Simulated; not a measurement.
Records of electronic-structure calculations.

```xyz
4
Lattice="4.267 0.000 0.000 -2.134 3.696 0.000 0.000 0.000 6.360" Properties=species:S:1:pos:R:3 pbc="T T T" subject="AgBr (model cell, started as NiAs type): from the cell to its phonons" method="DFT PBE, scalar-relativistic, plane waves, PAW" program="unnamed code" settings_of_one_run="cutoff 420 eV, 6×6×4 k-mesh, 2×2×1 q-mesh, fixed occupations" cost="4 runs, 21 min in all on 4 threads of Arm Neoverse N1, shared host (the runs of this entry)" notes="The structure was built from a prototype and need not be the compound’s stable phase. The program’s warnings: phonon interpolation lacks quadrupole term and vibrations at or below zero. The q mesh is too sparse to interpolate, so only the solved wavevectors are given. The program warns that the interpolation holds no quadrupole term, so branches close to Γ can be off in this crystal. The starting cell was built on a prototype and not taken from a measurement, so the phase need not exist. With the macroscopic field of the longitudinal modes the top of the zone-centre spectrum lies at 120 cm⁻¹, against 118 cm⁻¹ without it. With the field response the log warns that the k mesh is coarse for the force constants too, so the frequencies may not be converged. These are harmonic frequencies at zero temperature: anharmonic shifts, linewidths and thermal expansion are left out." space_group_after_relaxation_within_0p01_a="P6_3/mmc" volume_per_atom="25.1 Å³" gap_on_the_k_mesh="0.609 eV" highest_optical_mode_at_the_zone_centre_no_lo_to_term="118 cm⁻¹" top_of_the_zone_centre_spectrum_with_the_field="120 cm⁻¹" lowest_optical_zone_centre_mode="41.0 cm⁻¹" mean_high_frequency_dielectric_constant="5.94" mean_static_dielectric_constant="21.0" largest_born_charge_third_of_the_trace="1.52 e" lowest_mode_on_the_q_mesh_acoustic_modes_at_gamma_apart="28.7 cm⁻¹" imaginary_modes_on_the_2x2x1_q_mesh="none"
Ag    0.000    0.000    0.000
Ag    0.000    0.000    3.180
Br    0.000    2.464    1.590
Br    2.134    1.232    4.770
```

[Logs are printed without paths, hosts, clocks, repeated set-up lines and the standing remarks that a program may print on its own settings, such as how far it seeks lower states.]

[Hosts, paths, dates, database ids (printed as entryN), source tags and the programs' standing remarks are cut or masked in the printed files.]
